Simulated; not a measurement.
# HfN/SiC/HfN: the effect of an inserted layer, part 3 of 7

Aim: how does a layer inserted at one face change the conductance of HfN/SiC/HfN? Both electrodes are HfN rock salt(111); the barrier is SiC zinc blende(111) (whole bilayers). In the first transport cell, after relaxation, the nearest pair of electrode and barrier is N–C at 3.29 Å, at a slant, too long for a bond, at the lower face and N–Si at 1.76 Å, along the normal, at the upper one. A gap without bonds adds to the barrier. Added layers are forced onto the same net, whatever their own spacing. All share a net of side 3.15 Å, which strains the lower electrode by -1.7 % and the barrier by +1.7 %, against typed lattice constants near PBE's. The first steps treat the bulk electrodes alone.

PBE DFT, plane waves, PAW files (the session's first sound run).

So far. Step 3 (Relaxation, 14 atoms): The largest force component on a free atom ends at 0.030 eV/Å. At one or more of this run's solves the program warned of density in the dipole ramp over its bound, where dipole, forces and levels can be off.

## (4) T(E) of the junction, inserted clean, atomic planes in the barrier 6

This step: PBE DFT, plane waves, PAW files; ballistic transmission by layer matching between semi-infinite leads.

System of this step: HfN/SiC/HfN. The cell holds 36 atoms: 16 N, 14 Hf, 3 C and 3 Si. Cell: a = 3.150 Å, b = 3.150 Å, c = 60.781 Å, α = 90.0°, β = 90.0°, γ = 120.0°. Regions: left electrode, 15 atoms (8 N and 7 Hf); barrier, 6 atoms (3 C and 3 Si); right electrode, 15 atoms (8 N and 7 Hf). Vacuum lies along c.

The relaxed core is set between ideal electrode layers (this cell holds 6 atomic planes between the electrodes; where that differs from the relaxed slab, whole periods were copied in or cut out without a new relaxation), which the solver continues as semi-infinite leads. A wide energy window on a coarse mesh (12×12) shows where the Fermi level lies against the barrier's bands; the projected density of states shows how far the metals' states reach in.

input.yaml

```yaml
crystal:
  lattice:
    - [3.15, 0.0, 0.0]
    - [-1.575, 2.7279800219, 0.0]
    - [0.0, 0.0, 60.7809126917]
  atoms:
    - { symbol: "N", position: [0.66666667, 0.33333333, 0.1151677342] }
    - { symbol: Hf, position: [0.0, 0.0, 0.1371740618] }
    - { symbol: "N", position: [0.33333333, 0.66666667, 0.1591803894] }
    - { symbol: Hf, position: [0.66666667, 0.33333333, 0.181186717] }
    - { symbol: "N", position: [0.0, 0.0, 0.2031930446] }
    - { symbol: Hf, position: [0.33333333, 0.66666667, 0.2251993722] }
    - { symbol: "N", position: [0.66666667, 0.33333333, 0.2472056998] }
    - { symbol: Hf, position: [0.0, 0.0, 0.2692120274] }
    - { symbol: "N", position: [0.33333333, 0.66666667, 0.291218355] }
    - { symbol: Hf, position: [0.66666667, 0.33333333, 0.3132246826] }
    - { symbol: "N", position: [0.0, 0.0, 0.3352310102] }
    - { symbol: Hf, position: [0.33333333, 0.66666667, 0.3572373378] }
    - { symbol: "N", position: [0.66666667, 0.33333333, 0.3792436654] }
    - { symbol: Hf, position: [0.0, 0.0, 0.401249993] }
    - { symbol: "N", position: [0.33333333, 0.66666667, 0.4158774925] }
    - { symbol: C, position: [0.66666667, 0.33333333, 0.4608877962] }
    - { symbol: Si, position: [0.0, 0.0, 0.4664965545] }
    - { symbol: C, position: [0.0, 0.0, 0.4992641869] }
    - { symbol: Si, position: [0.33333333, 0.66666667, 0.50893828] }
    - { symbol: C, position: [0.33333333, 0.66666667, 0.540426357] }
    - { symbol: Si, position: [0.66666667, 0.33333333, 0.5503961989] }
    - { symbol: "N", position: [0.66666667, 0.33333333, 0.5793737986] }
    - { symbol: Hf, position: [0.0, 0.0, 0.598750007] }
    - { symbol: "N", position: [0.33333333, 0.66666667, 0.6207563346] }
    - { symbol: Hf, position: [0.66666667, 0.33333333, 0.6427626622] }
    - { symbol: "N", position: [0.0, 0.0, 0.6647689898] }
    - { symbol: Hf, position: [0.33333333, 0.66666667, 0.6867753174] }
    - { symbol: "N", position: [0.66666667, 0.33333333, 0.708781645] }
    - { symbol: Hf, position: [0.0, 0.0, 0.7307879726] }
    - { symbol: "N", position: [0.33333333, 0.66666667, 0.7527943002] }
    - { symbol: Hf, position: [0.66666667, 0.33333333, 0.7748006278] }
    - { symbol: "N", position: [0.0, 0.0, 0.7968069554] }
    - { symbol: Hf, position: [0.33333333, 0.66666667, 0.818813283] }
    - { symbol: "N", position: [0.66666667, 0.33333333, 0.8408196106] }
    - { symbol: Hf, position: [0.0, 0.0, 0.8628259382] }
    - { symbol: "N", position: [0.33333333, 0.66666667, 0.8848322658] }
kpoints:
  mp_grid: { grid: [12, 12, 1] }
scf:
  occupations: { method: fermi_dirac, width: 0.1 }
  max_iter: 150
hamiltonian:
  xc: pbe
output:
  transmission:
    kmesh: [12, 12]
    e_range: [-2, 3]
    de: 0.1
    leads: [[6, 8], [28, 30]]
  dos: { projected: true, e_range: [-6, 5], de: 0.05 }
  write_potential: true
  write_density: true
  volumetric_format: npy
```

Started as:

```sh
> dft run input.yaml --threads 4 --pin off --max-ram 10240MiB --backend cpu --events-out ev --progress --plain --runs-dir out
```

Numbers of over 12 decimals in the logs are rounded to 6 here.

What it wrote:

```text
[...]
Crystal: 36 atoms, lattice volume = 522.299 Å³
Basis set: ecut = 420 eV, 10103 PW (Γ)
Bands: 281, of which v1, the nominal top of the filled ones, is band 234 counted from 1 (233 counted from 0)
Symmetry: 6 space group operations
[...]
k-points: 19 of 144 (time reversal used)
[...]
SCF iter   1: F=—  HF=-228945.332084 eV  |F-HF|=—  |Δ(HF+E_count)|=         —  Δρ=1.37e-2  dr2=7.38e1  ethr=1.77e-3  ⟨swp⟩=7.1  Hψ=21323  notcnv=0  defer=357
[...]
SCF iter  14: F=-228944.889610 eV  HF=-228944.889610 eV  |F-HF|=8.27e-8  |Δ(HF+E_count)|=   1.69e-8  Δρ=1.86e-6  dr2=7.01e-8  ethr=2.14e-11  ⟨swp⟩=15.6  Hψ=29173  notcnv=0
SCF 1 converged in 14 iterations: F = -228944.889610 eV  dr2 = 7.01e-8
[...]
transmission: 107 of 1045 steps passed
transmission: 209 of 1045 steps passed
[...]
transmission: 1045 of 1045 steps passed
WARN: The output density's exchange-correlation potential varies sharply where the density is thin. Do not read a vacuum level from v_tot or v_xc, or from such a field of the output density. On a cell that repeats whose density bears no net charge and no dipole along the vacuum's axis use v_es (v_loc + v_h of the components); under efield.dipole_correction with no amplitude use v_es + v_field, which holds any externa [...]
SCF converged after 14 iterations
Free energy (F): -228944.889610 eV
[...]
Internal energy: -228944.448235 eV  (E = F + TS)
E sigma→0 (E₀):  -228944.668922 eV
Entropy (-TS):   -0.441375 eV (-12.260 meV/atom)
Fermi energy:    14.014740 eV
[...]
--- Band table (eV; the first three rows and the last of 19) ---
  k-point 0: bands = [... 230 lower, 13.8054, 14.0176, 14.1026, 14.1026, 14.1062, 14.1728, 14.1728, 14.2704, ... 43 higher]
  k-point 1: bands = [... 230 lower, 13.8031, 13.9745, 14.0419, 14.1182, 14.1783, 14.2590, 14.2961, 14.3276, ... 43 higher]
  k-point 2: bands = [... 230 lower, 13.7794, 13.7850, 13.7980, 14.1535, 14.2425, 14.3280, 14.4259, 14.5686, ... 43 higher]
  k-point 18: bands = [... 230 lower, 14.8866, 14.9042, 14.9059, 14.9514, 14.9577, 14.9712, 15.2159, 15.3634, ... 43 higher]
--- Transmission ---
  basis      : 73 plane waves across, 55 finite elements along
  points     : 19, standing for a mesh of 12 x 12
  energies   : 51 from -2.000000 to 3.000000 eV about the Fermi level, 0.100000 eV apart; the leads are filled to 0.000000 eV, and channels, transmission and decay are at 0.000000 eV
  crystal 0  : Hf1N1, at the sites [6, 8], period 2.6751 Å, over 18.73 Å; its Hamiltonian steps by up to 84.1 meV: too much for a lead, lay more layers or, if its atoms are ordered, name the step of that order
    offset         : up to 0.0000 Å between an atom of the period and one for which it stands
    channels       : 1.333333e0 a spin
    conductance    : none, the energies end too early or step too widely for 300 K: set another output.transmission.e_range or a lower de, or, where they end at an eighth of basis.ecutwfc, a higher one
    slowest decay  : 0.3573 /Å at (0.3333, 0.3333)
[...]
channels       : 1.375000e0 a spin
[...]
slowest decay  : 0.3526 /Å at (0.3333, 0.3333)
  junction   : crystal 0 to crystal 1, 16.21 to 44.26 Å
    transmission   : 9.910785e-2 a spin
[...]
```

Wall time 5.9 min (4 threads of Arm Neoverse V1, shared host); peak memory 4.9 GiB.

Numbers from this step:

- free energy: -228944.8896 eV
- Fermi energy: 14.01 eV
- level to which the leads are filled: 0 eV from the Fermi level
- transmission at the Fermi level (a spin, zone mean): 0.09911
- channels of the lower lead: 1.333
- channels of the upper lead: 1.375
- potential step in the lower lead: 84.1 meV
- potential step in the upper lead: 14 meV

One spin. Table of transmission, zone mean by energy, zero at the Fermi level:

```
energy (eV)  transmission, zone mean
      -2.00                   0.0241
      -1.80                   0.0158
      -1.70                   0.0160
      -1.50                   0.0281
      -1.30                   0.0177
      -1.10                  0.00292
      -1.00                  0.00235
      -0.80                  0.00259
      -0.60                  0.00379
      -0.40                  0.00737
      -0.30                   0.0129
      -0.10                   0.0973
       0.00                   0.0991
       0.10                    0.140
       0.20                    0.124
       0.40                  0.00889
       0.60                  0.00241
       0.80                   9.8e-4
       0.90                   7.0e-4
       1.10                   4.3e-4
       1.30                   3.1e-4
       1.40                   4.5e-4
       1.60                   4.1e-4
       1.80                   6.5e-4
       2.00                  0.00117
       2.10                  0.00254
       2.30                  0.00136
       2.50                  0.00801
       2.70                  0.00541
       2.80                  0.00539
       3.00                  0.00649
```

One spin. The open channels, zone mean by energy, zero at the Fermi level:

```
energy (eV)  lower lead  upper lead
      -2.00       0.396       0.396
      -1.80       0.521       0.521
      -1.70       0.521       0.521
      -1.50       0.729       0.729
      -1.30       0.729       0.729
      -1.10       0.729       0.729
      -1.00       0.812       0.812
      -0.80       0.938       0.944
      -0.60        1.03        1.03
      -0.40        1.19        1.19
      -0.30        1.15        1.15
      -0.10        1.25        1.29
       0.00        1.33        1.38
       0.10        1.38        1.38
       0.20        1.42        1.42
       0.40         1.5         1.5
       0.60         1.5         1.5
       0.80        1.54        1.62
       0.90        1.62        1.67
       1.10        1.62        1.71
       1.30        1.62        1.62
       1.40        1.67        1.58
       1.60        1.83        1.83
       1.80        1.67        1.67
       2.00        1.76        1.77
       2.10        1.98        1.98
       2.30        2.02        2.02
       2.50        2.23        2.23
       2.70        2.52        2.48
       2.80        2.65        2.65
       3.00        2.71        2.71
```

Transmission over k1 and k2. At 0.0000 eV from the Fermi level.

Ten even steps from '_' (0.000) to '@' (0.501):
```
::..--____--..::________
__--==..__..==--________
@@__....____....__@@____
__________--____________
::--..__--====--__..--::
::..==..__==%%==__..==..
::::--..__--====--__..--
______________--________
@@____@@__....____....__
__________--==..__..==--
::________::..--____--..
::::__@@__::::::__@@__::
```
Columns: k1 (b1) from -0.5 to 0.417; rows upwards: k2 (b2) from -0.5 to 0.417.

Open channels of the lower lead over k1 and k2. At 0.0000 eV from the Fermi level.

Values, 12 rows by 12 columns:
```
1.00 1.00 1.00 2.00 2.00 1.00 1.00 1.00 1.00 1.00 1.00 1.00
1.00 1.00 1.00 1.00 2.00 1.00 1.00 1.00 1.00 1.00 0.00 1.00
2.00 2.00 1.00 1.00 2.00 2.00 1.00 1.00 2.00 2.00 1.00 1.00
1.00 2.00 2.00 2.00 2.00 1.00 2.00 2.00 2.00 2.00 1.00 1.00
1.00 1.00 1.00 2.00 1.00 2.00 2.00 1.00 2.00 1.00 1.00 1.00
1.00 1.00 1.00 1.00 2.00 2.00 3.00 2.00 2.00 1.00 1.00 1.00
1.00 1.00 1.00 1.00 2.00 1.00 2.00 2.00 1.00 2.00 1.00 1.00
1.00 1.00 1.00 2.00 2.00 2.00 2.00 1.00 2.00 2.00 2.00 2.00
2.00 1.00 1.00 2.00 2.00 1.00 1.00 2.00 2.00 1.00 1.00 2.00
1.00 1.00 0.00 1.00 1.00 1.00 1.00 1.00 2.00 1.00 1.00 1.00
1.00 1.00 1.00 1.00 1.00 1.00 1.00 1.00 2.00 2.00 1.00 1.00
1.00 1.00 1.00 2.00 1.00 1.00 1.00 1.00 1.00 2.00 1.00 1.00
```
Columns: k1 (b1) from -0.5 to 0.417; rows upwards: k2 (b2) from -0.5 to 0.417.

Projected DOS an atom over height of the atomic layer and energy from the Fermi level. Layers: N Hf N Hf N Hf N Hf N Hf N Hf N Hf N SiC C Si C Si N Hf N Hf N Hf N Hf N Hf N Hf N Hf N; projections on atoms miss part of the total, and the computed bands can run out at the top of the range; a column is the mean of 3 neighbouring layers, the last of those left over.

Ten even steps from '0' (0.01 states/eV) to '9' (1.76 states/eV), each cell a mean:
```
153411143532
263620053533
253521153633
242410043423
133300043421
121300031311
121300021211
021200021211
021200021210
111102011211
711101011119
410100010105
210181000104
200141100003
300003300005
000012300000
000033310000
011112311010
222242312130
433351233361
367621267671
369621359771
```
Columns: height of the atomic layer (Å) from 8.34 to 53.1 (not evenly spaced); rows upwards: energy from the Fermi level (eV) from -6 to 5.

At the Fermi level the transmission is 0.099, as a zone mean for one spin on this coarse mesh. At the Fermi level the layers of this cell's barrier hold from 0.043 to 1.9 states an eV and atom. In the worse lead the potential repeats within 84 meV, which the program flags as too much for a lead, so G carries that doubt.

## (5) Conductance on a fine mesh, inserted clean, atomic planes in the barrier 6

The conductance needs T(E) within ten thermal energies of the Fermi level, on steps under 1.5 kT, and a finer mesh (30×30), since the current can rest on few wavevectors.

input.yaml, as its differences from that of step 4:

```diff
@@ -51,9 +51,5 @@
   transmission:
-    kmesh: [12, 12]
-    e_range: [-2, 3]
-    de: 0.1
+    kmesh: [30, 30]
+    e_range: [-0.26, 0.27]
+    de: 0.0375
     leads: [[6, 8], [28, 30]]
-  dos: { projected: true, e_range: [-6, 5], de: 0.05 }
-  write_potential: true
-  write_density: true
-  volumetric_format: npy
```

What it wrote:

```text
[...]
Crystal: 36 atoms, lattice volume = 522.299 Å³
Basis set: ecut = 420 eV, 10103 PW (Γ)
Bands: 281, of which v1, the nominal top of the filled ones, is band 234 counted from 1 (233 counted from 0)
Symmetry: 6 space group operations
[...]
k-points: 19 of 144 (time reversal used)
[...]
SCF iter   1: F=—  HF=-228945.332084 eV  |F-HF|=—  |Δ(HF+E_count)|=         —  Δρ=1.37e-2  dr2=7.38e1  ethr=1.77e-3  ⟨swp⟩=7.1  Hψ=21323  notcnv=0  defer=357
[...]
SCF iter  14: F=-228944.889610 eV  HF=-228944.889610 eV  |F-HF|=8.27e-8  |Δ(HF+E_count)|=   1.69e-8  Δρ=1.86e-6  dr2=7.01e-8  ethr=2.14e-11  ⟨swp⟩=15.6  Hψ=29173  notcnv=0
SCF 1 converged in 14 iterations: F = -228944.889610 eV  dr2 = 7.01e-8
[...]
transmission: 395 of 3913 steps passed
transmission: 786 of 3913 steps passed
[...]
transmission: 3913 of 3913 steps passed
SCF converged after 14 iterations
Free energy (F): -228944.889610 eV
[...]
Internal energy: -228944.448235 eV  (E = F + TS)
E sigma→0 (E₀):  -228944.668922 eV
Entropy (-TS):   -0.441375 eV (-12.260 meV/atom)
Fermi energy:    14.014740 eV
[...]
--- Band table (eV; the first three rows and the last of 19) ---
  k-point 0: bands = [... 230 lower, 13.8054, 14.0176, 14.1026, 14.1026, 14.1062, 14.1728, 14.1728, 14.2704, ... 43 higher]
  k-point 1: bands = [... 230 lower, 13.8031, 13.9745, 14.0419, 14.1182, 14.1783, 14.2590, 14.2961, 14.3276, ... 43 higher]
  k-point 2: bands = [... 230 lower, 13.7794, 13.7850, 13.7980, 14.1535, 14.2425, 14.3280, 14.4259, 14.5686, ... 43 higher]
  k-point 18: bands = [... 230 lower, 14.8866, 14.9042, 14.9059, 14.9514, 14.9577, 14.9712, 15.2159, 15.3634, ... 43 higher]
--- Transmission ---
  basis      : 73 plane waves across, 43 finite elements along
  points     : 91, standing for a mesh of 30 x 30
  filling    : by the input's occupations and mesh, since the crystals that have channels conduct as metals do. If one of these is a semiconductor, that mesh has misplaced its level
[...]
filled         : 29.8 meV under the level at which it is neutral
    channels       : 1.286667e0 a spin
    conductance    : 1.1545e15 S/m² at 300 K; may be off by some 0.0 % by where its bands' edges are placed, 3.2 % from the k-mesh, 1.6 % from the distance to neutral
    slowest decay  : 0.1445 /Å at (0.3333, 0.3000)
[...]
filled         : 7.4 meV under the level at which it is neutral
    channels       : 1.293333e0 a spin
[...]
slowest decay  : 0.1328 /Å at (0.3333, 0.3000)
  junction   : crystal 0 to crystal 1, 16.21 to 44.26 Å
    transmission   : 8.102516e-2 a spin
    conductance    : 8.0352e13 S/m² at 300 K (8.0039e13 on every other point, 8.0731e13 on every other energy)
    error estimate : 0.5 % from the energy spacing and 0.1 % from band edges of the leads and from resonances (wavevectors taken as independent; lower de), 4.2 % from the k-mesh, 130.6 % from the steps of its leads' Hamiltonians or their offsets (lay more layers), 5.0 % from the distance to neutral
    resistance     : 1.1584e-2 Ω µm² beyond half of each lead's own
```

It took 5.9 min on 4 threads; peak memory 4.1 GiB; 23 min of CPU time.

Numbers from this step:

```
transmission at the Fermi level (a spin, zone mean) : 0.08103
channels of the lower lead                          : 1.287
channels of the upper lead                          : 1.293
ballistic conductance of the lower lead             : 1.15e15 S/m²
ballistic conductance of the upper lead             : 1.17e15 S/m²
junction conductance                                : 8.04e13 S/m²
error estimates by source, in the log's order       : 0.5, 0.1, 4.2, 130.6, 5 %
resistance-area product beyond the leads            : 0.01158 Ω um²
```

One spin. Table of transmission, zone mean by energy, zero at the Fermi level:

```
energy (eV)  transmission, zone mean
     -0.260                   0.0177
     -0.223                   0.0250
     -0.185                   0.0380
     -0.147                   0.0653
     -0.110                   0.0977
     -0.072                   0.0997
     -0.035                   0.0845
      0.003                   0.0810
      0.040                   0.0903
      0.077                    0.107
      0.115                    0.134
      0.152                    0.159
      0.190                    0.151
      0.228                   0.0864
      0.265                   0.0416
```

One spin. The open channels, zone mean by energy, zero at the Fermi level:

```
energy (eV)  lower lead  upper lead
     -0.260        1.15        1.18
     -0.223        1.18        1.18
     -0.185        1.19        1.17
     -0.147        1.18        1.19
     -0.110        1.21        1.21
     -0.072        1.21        1.23
     -0.035        1.25        1.27
      0.003        1.29        1.29
      0.040        1.31        1.33
      0.077        1.33        1.34
      0.115        1.33        1.35
      0.152        1.36        1.41
      0.190         1.4        1.45
      0.228        1.45        1.45
      0.265        1.47        1.46
```

Transmission over k1 and k2. At 0.0025 eV from the Fermi level.

Values, 12 rows by 16 columns, each cell a mean:
```
0.115 0.107 0.139 0.085 0.045 0.038 0.131 0.122 0.107 0.115 0.056 0.005 0.006 0.003 0.026 0.090
0.096 0.144 0.157 0.163 0.038 0.016 0.056 0.171 0.143 0.151 0.080 0.005 0.001 0.000 0.001 0.013
0.136 0.056 0.113 0.144 0.078 0.031 0.025 0.074 0.159 0.114 0.047 0.067 0.079 0.001 0.001 0.007
0.072 0.018 0.017 0.035 0.048 0.035 0.046 0.055 0.048 0.040 0.021 0.018 0.067 0.013 0.007 0.008
0.116 0.124 0.068 0.035 0.015 0.077 0.155 0.194 0.145 0.069 0.020 0.032 0.067 0.146 0.103 0.094
0.114 0.113 0.165 0.148 0.062 0.061 0.174 0.317 0.339 0.198 0.068 0.052 0.131 0.192 0.109 0.111
0.117 0.113 0.143 0.170 0.071 0.037 0.082 0.199 0.296 0.239 0.138 0.040 0.056 0.125 0.151 0.125
0.061 0.055 0.077 0.068 0.025 0.020 0.019 0.054 0.104 0.153 0.090 0.026 0.024 0.023 0.041 0.086
0.109 0.001 0.001 0.049 0.108 0.020 0.036 0.071 0.064 0.020 0.017 0.051 0.070 0.049 0.021 0.054
0.045 0.002 0.000 0.001 0.042 0.033 0.125 0.182 0.183 0.064 0.023 0.035 0.121 0.197 0.144 0.097
0.081 0.016 0.001 0.001 0.001 0.019 0.102 0.116 0.119 0.151 0.042 0.015 0.057 0.163 0.110 0.120
0.116 0.094 0.035 0.043 0.109 0.022 0.096 0.117 0.110 0.128 0.082 0.072 0.140 0.080 0.114 0.112
```
Columns: k1 (b1) from -0.5 to 0.467; rows upwards: k2 (b2) from -0.5 to 0.467.

G = 8.0e13 S/m² (1/G = 0.0124 Ω µm²). The largest error estimate is 131 %, from the leads' potential steps. In the worse lead the potential repeats within 84 meV, which the program flags as too much for a lead, so G carries that doubt. By hand, Landauer's formula with T at one energy: G = (e²/h) ΣT / A = 3.874e-5 S × 0.162 / 8.593 Å² = 7.3e13 S/m², with T summed over both spins. The printed value averages T over the Fermi window and is 1.1 times this.

[end of part 3 of 7]

[Logs are printed without paths, hosts, clocks, repeated set-up lines and the standing remarks that a program may print on its own settings, such as how far it seeks lower states.]

[Hosts, paths, dates, database ids (printed as entryN), source tags and the programs' standing remarks are cut or masked in the printed files.]
